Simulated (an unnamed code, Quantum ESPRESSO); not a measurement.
# Charging Ni(100), 5 layers, part 2 of 7

Wanted: the capacitance of Ni(100), 5 layers by the effective screening medium.

Quantum ESPRESSO 7.5; plane-wave DFT, PBE, GBRV ultrasoft pseudopotentials; geometry by the unnamed code with PAW datasets.

So far. Step 2 (Relaxation with the unnamed code): The relaxation lowers the energy by 2 meV an atom. Held were the atoms numbered 1, 2 and 3; the forces quoted are those on the free ones.

## (3) SCF with pw.x: charge -0.0186 e

ESM with bc3 puts vacuum below and a metal electrode at the cell's upper end, z = c/2, which holds the counter charge and sets the zero of potential. tot_charge counts missing electrons, so a negative value adds electrons. The energies and forces that the log prints for charged cells are not used here.

Level of this step: plane-wave DFT, PBE, GBRV ultrasoft pseudopotentials (Quantum ESPRESSO 7.5).

The input, q0.in:

```
&control
  prefix = 'q0'
  outdir = './out'
  pseudo_dir = './pseudo'
  calculation = 'scf'
  tprnfor = .true.
/
&system
  ibrav = 0
  nat = 5
  ntyp = 1
  ecutwfc = 40
  ecutrho = 200
  occupations = 'smearing'
  smearing = 'mv'
  degauss = 0.02
  assume_isolated = 'esm'
  esm_bc = 'bc3'
  tot_charge = -0.0186
  nspin = 2
  starting_magnetization(1) = 0.12
/
&electrons
  conv_thr = 1e-08
  mixing_beta = 0.4
  electron_maxstep = 120
  mixing_mode = 'local-TF'
/
ATOMIC_SPECIES
  Ni  58.6934  ni_pbe_v1.4.uspp.F.UPF
CELL_PARAMETERS angstrom
  2.48901586980000 0.00000000000000 0.00000000000000
  0.00000000000000 2.48901586980000 0.00000000000000
  0.00000000000000 0.00000000000000 22.04000000000000
ATOMIC_POSITIONS crystal
  Ni  0.000000000000 0.000000000000 -0.090585682323
  Ni  0.500000000000 0.500000000000 -0.010730872823
  Ni  0.000000000000 0.000000000000 0.069123936577
  Ni  0.500000000000 0.500000000000 0.149714045237
  Ni  -0.000000000000 0.000000000000 0.226701834773
K_POINTS automatic
  12 12 1 0 0 0
```

The run is started by

```
$ OMP_NUM_THREADS=1 mpirun -n 4 pw.x -nk 4 -in q0.in > q0.out
```

What it wrote:

```text
Program PWSCF v.7.5 starts
[citation notice left out]

     Parallel version (MPI & OpenMP), running on       4 processor cores
     Number of MPI processes:                 4
     Threads/MPI process:                     1

     MPI processes distributed on     1 nodes
[...]
Current dimensions of program PWSCF are:
     Max number of different atomic species (ntypx) = 10
     Max number of k-points (npk) =  40000
     Max angular momentum in pseudopotentials (lmaxx) =  4
     Message from routine setup:
     using ibrav=0 with symmetry is DISCOURAGED, use correct ibrav instead

     K-points division:     npool     =       4
     Subspace diagonalization in iterative solution of the eigenvalue problem:
     a serial algorithm will be used

     G-vector sticks info
     --------------------
     sticks:   dense  smooth     PW     G-vecs:    dense   smooth      PW
     Sum         349     285     97                44063    31571    6057

     Using Slab Decomposition

     bravais-lattice index     =            0
     lattice parameter (alat)  =       4.7036  a.u.
     unit-cell volume          =     921.4325 (a.u.)^3
     number of atoms/cell      =            5
     number of atomic types    =            1
     number of electrons       =        90.02
     number of Kohn-Sham states=           54
     kinetic-energy cutoff     =      40.0000  Ry
     charge density cutoff     =     200.0000  Ry
     scf convergence threshold =      1.0E-08
     mixing beta               =       0.4000
     number of iterations used =            8  local-TF  mixing
     Exchange-correlation=  SLA  PW   PBX  PBC
                           (   1   4   3   4   0   0   0)

     Effective Screening Medium Method
     =================================
     Boundary Conditions: Vacuum-Slab-Metal
     total charge in unit cell        =  -0.0186
     grid points for fit at edges     =        4

     celldm(1)=   4.703558  celldm(2)=   0.000000  celldm(3)=   0.000000
     celldm(4)=   0.000000  celldm(5)=   0.000000  celldm(6)=   0.000000

     crystal axes: (cart. coord. in units of alat)
               a(1) = (   1.000000   0.000000   0.000000 )
               a(2) = (   0.000000   1.000000   0.000000 )
               a(3) = (   0.000000   0.000000   8.854905 )

     reciprocal axes: (cart. coord. in units 2 pi/alat)
               b(1) = (  1.000000  0.000000  0.000000 )
               b(2) = (  0.000000  1.000000  0.000000 )
               b(3) = (  0.000000  0.000000  0.112932 )

     PseudoPot. # 1 for Ni read from file:
     ./pseudo/ni_pbe_v1.4.uspp.F.UPF
     Pseudo is Ultrasoft + core correction, Zval = 18.0
     Generated by new atomic code, or converted to UPF format
     Using radial grid of  865 points,  6 beta functions with:
                l(1) =   0
                l(2) =   0
                l(3) =   1
                l(4) =   1
                l(5) =   2
                l(6) =   2
     Q(r) pseudized with 10 coefficients,  rinner =    0.980   0.980   0.980
                                                       0.980   0.980

     atomic species   valence    mass     pseudopotential
     Ni               18.00    58.69340     Ni( 1.00)

     Starting magnetic structure
     atomic species   magnetization
     Ni              0.120

      8 Sym. Ops. (no inversion) found

   Cartesian axes

     site n.     atom                  positions (alat units)
         1        Ni     tau(   1) = (   0.0000000   0.0000000  -0.8021276  )
         2        Ni     tau(   2) = (   0.5000000   0.5000000  -0.0950209  )
         3        Ni     tau(   3) = (   0.0000000   0.0000000   0.6120859  )
         4        Ni     tau(   4) = (   0.5000000   0.5000000   1.3257037  )
         5        Ni     tau(   5) = (   0.0000000   0.0000000   2.0074233  )

     number of k points=    28  Marzari-Vanderbilt smearing, width (Ry)=  0.0200
                       cart. coord. in units 2pi/alat
        k(    1) = (   0.0000000   0.0000000   0.0000000), wk =   0.0069444
        k(    2) = (   0.0000000   0.0833333   0.0000000), wk =   0.0277778
        k(    3) = (   0.0000000   0.1666667   0.0000000), wk =   0.0277778
        k(    4) = (   0.0000000   0.2500000   0.0000000), wk =   0.0277778
        k(    5) = (   0.0000000   0.3333333   0.0000000), wk =   0.0277778
        k(    6) = (   0.0000000   0.4166667   0.0000000), wk =   0.0277778
        k(    7) = (   0.0000000  -0.5000000   0.0000000), wk =   0.0138889
        k(    8) = (   0.0833333   0.0833333   0.0000000), wk =   0.0277778
        k(    9) = (   0.0833333   0.1666667   0.0000000), wk =   0.0555556
        k(   10) = (   0.0833333   0.2500000   0.0000000), wk =   0.0555556
[...]
k(   28) = (  -0.5000000  -0.5000000   0.0000000), wk =   0.0069444

     Dense  grid:    44063 G-vectors     FFT dimensions: (  24,  24, 192)

     Smooth grid:    31571 G-vectors     FFT dimensions: (  20,  20, 180)

     Check: negative core charge=   -0.000015
     Generating pointlists ...
     new r_m :   0.4052 (alat units)  1.9057 (a.u.) for type    1

     Initial potential from superposition of free atoms

     starting charge      80.0000, renormalised to      90.0186

     negative rho (up, down):  1.315E-03 1.033E-03
     Starting wfcs are   65 randomized atomic wfcs

     Self-consistent Calculation

     iteration #  1     ecut=    40.00 Ry     beta= 0.40
     Davidson diagonalization with overlap
     c_bands:  1 eigenvalues not converged
     c_bands:  1 eigenvalues not converged
     c_bands:  2 eigenvalues not converged
     c_bands:  1 eigenvalues not converged
     c_bands:  1 eigenvalues not converged
     c_bands:  3 eigenvalues not converged
     ethr =  1.00E-02,  avg # of iterations = 32.1

     negative rho (up, down):  2.429E-01 1.734E-01

     total energy              =   -1692.83349824 Ry
     estimated scf accuracy    <     747.78267230 Ry

     total magnetization       =     0.82 Bohr mag/cell
     absolute magnetization    =     1.94 Bohr mag/cell

     iteration #  2     ecut=    40.00 Ry     beta= 0.40
[...]
c_bands:  5 eigenvalues not converged
     c_bands:  3 eigenvalues not converged
     c_bands:  2 eigenvalues not converged
     c_bands:  2 eigenvalues not converged
[...]
iteration # 94     ecut=    40.00 Ry     beta= 0.40
[...]
negative rho (up, down):  2.306E-04 2.964E-04

[...]
total energy              =   -1716.26474537 Ry
     estimated scf accuracy    <       0.00000009 Ry

     total magnetization       =     3.59 Bohr mag/cell
     absolute magnetization    =     4.13 Bohr mag/cell

     iteration # 95     ecut=    40.00 Ry     beta= 0.40
[...]
negative rho (up, down):  2.328E-04 2.985E-04

[...]
total energy              =   -1716.26472770 Ry
     estimated scf accuracy    <       0.00000004 Ry

     total magnetization       =     3.59 Bohr mag/cell
     absolute magnetization    =     4.13 Bohr mag/cell

     iteration # 96     ecut=    40.00 Ry     beta= 0.40
[...]
negative rho (up, down):  2.353E-04 3.010E-04

[...]
total energy              =   -1716.26472514 Ry
     estimated scf accuracy    <       0.00000009 Ry

     total magnetization       =     3.59 Bohr mag/cell
     absolute magnetization    =     4.13 Bohr mag/cell

     iteration # 97     ecut=    40.00 Ry     beta= 0.40
[...]
negative rho (up, down):  2.370E-04 3.025E-04

[...]
total energy              =   -1716.26474260 Ry
     estimated scf accuracy    <       0.00000007 Ry

     total magnetization       =     3.59 Bohr mag/cell
     absolute magnetization    =     4.13 Bohr mag/cell

     iteration # 98     ecut=    40.00 Ry     beta= 0.40
[...]
negative rho (up, down):  2.413E-04 3.065E-04

[...]
total energy              =   -1716.26484032 Ry
     estimated scf accuracy    <       0.00000006 Ry

     total magnetization       =     3.59 Bohr mag/cell
     absolute magnetization    =     4.13 Bohr mag/cell

     iteration # 99     ecut=    40.00 Ry     beta= 0.40
[...]
negative rho (up, down):  2.410E-04 3.064E-04

[...]
total energy              =   -1716.26480663 Ry
     estimated scf accuracy    <       0.00000004 Ry

     total magnetization       =     3.59 Bohr mag/cell
     absolute magnetization    =     4.13 Bohr mag/cell

     iteration #100     ecut=    40.00 Ry     beta= 0.40
[...]
negative rho (up, down):  2.428E-04 3.081E-04

     Magnetic moment per site  (integrated on atomic sphere of radius R)
     atom   1 (R=0.405)  charge= 16.5053  magn=  0.8190
     atom   2 (R=0.405)  charge= 16.5926  magn=  0.7379
     atom   3 (R=0.405)  charge= 16.5954  magn=  0.7248
     atom   4 (R=0.405)  charge= 16.6069  magn=  0.7371
     atom   5 (R=0.405)  charge= 16.5261  magn=  0.8089

[...]
End of self-consistent calculation

 ------ SPIN UP ------------

          k = 0.0000 0.0000 0.0000 (  3959 PWs)   bands (ev):

  -106.3849-106.3534-106.3030-106.0303-106.0014 -66.8143 -66.7618 -66.7010
   -66.7010 -66.6684 -66.6684 -66.6600 -66.6026 -66.6026 -66.4215 -66.4215
   -66.3904 -66.3904 -66.2777 -66.2550 -11.2395 -10.0436  -8.3536  -7.2081
    -7.1482  -6.6781  -6.3221  -5.7850  -5.3195  -5.0909  -4.9216  -4.9216
    -4.5485  -4.5485  -4.4164  -4.1554  -3.9636  -3.9428  -3.9428  -3.8621
    -3.8344  -3.7178  -3.4392  -3.4171  -3.4171  -3.2702  -3.1989  -3.1435
    -3.1435  -2.0931  -0.7862   0.9686   2.1782   2.9927

          k = 0.0000 0.0833 0.0000 (  3951 PWs)   bands (ev):

  -106.3841-106.3525-106.3025-106.0296-106.0007 -66.8122 -66.7628 -66.7089
   -66.6999 -66.6811 -66.6674 -66.6548 -66.6095 -66.6025 -66.4287 -66.4211
   -66.3977 -66.3899 -66.2770 -66.2544 -11.0613  -9.8762  -8.2076  -7.0927
    -7.0411  -6.6208  -6.2749  -5.7563  -5.3096  -5.0473  -4.9406  -4.8978
    -4.7251  -4.5627  -4.3751  -4.2282  -4.1050  -4.0509  -3.9537  -3.8967
    -3.6743  -3.6509  -3.5842  -3.5399  -3.3366  -3.3264  -3.2354  -3.2227
    -3.1287  -1.7136  -0.3667   1.1491   2.3587   3.1566

          k = 0.0000 0.1667 0.0000 (  3949 PWs)   bands (ev):

  -106.3817-106.3500-106.3011-106.0277-105.9987 -66.8067 -66.7671 -66.7292
   -66.7040 -66.6969 -66.6647 -66.6529 -66.6275 -66.6025 -66.4482 -66.4199
   -66.4175 -66.3885 -66.2753 -66.2527 -10.5401  -9.3972  -7.8216  -6.8169
    -6.7597  -6.4530  -6.1106  -5.6454  -5.3093  -4.9559  -4.9521  -4.8769
    -4.8364  -4.7433  -4.6117  -4.2544  -4.2462  -4.0867  -4.0236  -3.9162
    -3.8988  -3.7438  -3.7259  -3.6929  -3.4306  -3.3683  -3.1911  -3.1464
    -2.6958  -0.9333   0.5579   1.6904   2.8986   3.6424

          k = 0.0000 0.2500 0.0000 (  3927 PWs)   bands (ev):

  -106.3784-106.3466-106.2993-106.0251-105.9961 -66.8014 -66.7785 -66.7505
   -66.7311 -66.6928 -66.6606 -66.6561 -66.6489 -66.6027 -66.4743 -66.4442
   -66.4181 -66.3866 -66.2730 -66.2504  -9.7223  -8.6921  -7.3864  -6.5706
    -6.4678  -6.1882  -5.7622  -5.3579  -5.3361  -4.9857  -4.9446  -4.8689
    -4.8351  -4.7786  -4.6985  -4.5173  -4.4342  -4.4300  -4.2231  -3.8493
    -3.8140  -3.8111  -3.7434  -3.5334  -3.4744  -3.3292  -3.2191  -3.1719
    -2.0178   0.0085   1.6800   2.5790   3.7932   4.3833

          k = 0.0000 0.3333 0.0000 (  3910 PWs)   bands (ev):

  -106.3751-106.3431-106.2975-106.0224-105.9934 -66.8061 -66.7952 -66.7626
   -66.7542 -66.6887 -66.6674 -66.6607 -66.6563 -66.6030 -66.4998 -66.4704
   -66.4164 -66.3846 -66.2710 -66.2484  -8.7113  -7.9580  -7.1503  -6.5353
    -6.2565  -5.8787  -5.3982  -5.3455  -5.0606  -5.0154  -4.9522  -4.8085
    -4.8018  -4.7717  -4.7190  -4.5205  -4.4385  -4.4188  -4.3516  -4.0062
    -3.8937  -3.5554  -3.5249  -3.3926  -3.3478  -3.2694  -3.1963  -3.1537
    -1.2832   0.8737   2.6667   2.8067   3.7301   4.2740

          k = 0.0000 0.4167 0.0000 (  3934 PWs)   bands (ev):

  -106.3728-106.3406-106.2962-106.0205-105.9914 -66.8224 -66.8027 -66.7807
   -66.7560 -66.6857 -66.6770 -66.6666 -66.6530 -66.6035 -66.5181 -66.4894
   -66.4151 -66.3832 -66.2695 -66.2468  -7.7366  -7.4729  -7.0866  -6.5981
    -6.2392  -5.5704  -5.3811  -5.2272  -5.0568  -4.9703  -4.8972  -4.8955
    -4.8849  -4.7782  -4.6841  -4.5600  -4.5489  -4.1355  -4.0036  -3.8562
    -3.5817  -3.4935  -3.4512  -3.2580  -3.2348  -3.0059  -2.8538  -2.6369
    -0.9122  -0.0783   2.0261   2.2657   4.0623   4.6660

[...]
the Fermi energy is    -2.5322 ev

!    total energy              =   -1716.26479208 Ry
     estimated scf accuracy    <          7.3E-09 Ry
     smearing contrib. (-TS)   =       0.00133442 Ry
     internal energy E=F+TS    =   -1716.26612650 Ry

     The total energy is F=E-TS. E is the sum of the following terms:
     one-electron contribution = -141190.54720133 Ry
     hartree contribution      =   70586.21486913 Ry
     xc contribution           =    -177.67574169 Ry
     ewald contribution        =   69065.74194739 Ry

     total magnetization       =     3.59 Bohr mag/cell
     absolute magnetization    =     4.13 Bohr mag/cell

     convergence has been achieved in 100 iterations

     negative rho (up, down):  2.428E-04 3.081E-04

     Forces acting on atoms (cartesian axes, Ry/au):

     atom    1 type  1   force =     0.00000000    0.00000000    0.01398920
     atom    2 type  1   force =     0.00000000    0.00000000   -0.01537382
     atom    3 type  1   force =     0.00000000    0.00000000    0.00118463
     atom    4 type  1   force =     0.00000000    0.00000000    0.00080429
     atom    5 type  1   force =     0.00000000    0.00000000   -0.00115418

     Total force =     0.020867     Total SCF correction =     0.001070

[...]
=------------------------------------------------------------------------------=
   JOB DONE.
=------------------------------------------------------------------------------=
[...]
```

Numbers from this step:

```
Fermi energy                                                   : -2.532 eV
magnetization                                                  : 3.59 μB
absolute magnetization                                         : 4.13 μB
site moments                                                   : 0.819, 0.7379, 0.7248, 0.7371, 0.8089 μB
vacuum line at the lower end of the cell, over the Fermi level : 4.899 eV
slope of the potential above                                   : -0.5411 eV/Å
vacuum line at the upper end of the cell, over the Fermi level : 2.534 eV
```

Electrostatic potential energy of an electron; zero at the Fermi level. Potential energy, planar mean against z:

```tsv
z (Å)	potential energy, planar mean (eV)
-11.0	4.90
-10.5	4.90
-10.0	4.90
-9.5	4.90
-9.0	4.90
-8.5	4.90
-8.0	4.90
-7.5	4.90
-7.0	4.90
-6.5	4.90
-6.0	4.90
-5.5	4.89
-5.0	4.88
-4.5	4.83
-4.0	4.66
-3.5	4.04
-3.0	1.85
-2.5	-7.61
-2.0	-21.1
-1.5	-8.17
-1.0	-2.65
-0.5	-16.4
0.0	-17.4
0.5	-3.03
1.0	-7.58
1.5	-21.3
2.0	-9.03
2.5	-2.36
3.0	-15.4
3.5	-18.4
4.0	-3.78
4.5	-8.27
5.0	-21.1
5.5	-7.48
6.0	1.82
6.5	3.95
7.0	4.40
7.5	4.34
8.0	4.14
8.5	3.89
9.0	3.62
9.5	3.36
10.0	3.09
10.5	2.82
```

Routines nest. By routine:

```tsv
routine	calls
PWSCF	1
electrons	1
c_bands	100
cegterg	1477
h_psi	9385
vloc_psi	9385
fftw	554672
calbec	10841
sum_band	100
h_psi:calbec	9385
add_vuspsi	9385
s_psi	9385
cdiaghg	9355
mix_rho	100
```

The run needed 100 iterations to bring the estimated error under 1e-08 Ry. The cell keeps a moment of 3.6 μB.

Inside the slab this potential holds the local part of the pseudopotentials, which can be repulsive at the nuclei; only its value in the vacuum has a meaning of its own.

Gauss's law asks for a slope of 180.95 q/A = -0.543 eV/Å in the gap; the run gives -0.541.

[end of part 2 of 7]

[Logs are printed without paths, hosts, clocks, repeated set-up lines and the standing remarks that a program may print on its own settings, such as how far it seeks lower states.]

[Hosts, paths, dates, database ids (printed as entryN), source tags and the programs' standing remarks are cut or masked in the printed files.]

[Maps of the electrostatic potential energy from the unnamed code leave out the sawtooth potential of an applied field or a dipole correction, so their vacuum need not be flat; planar profiles and work functions include it.]
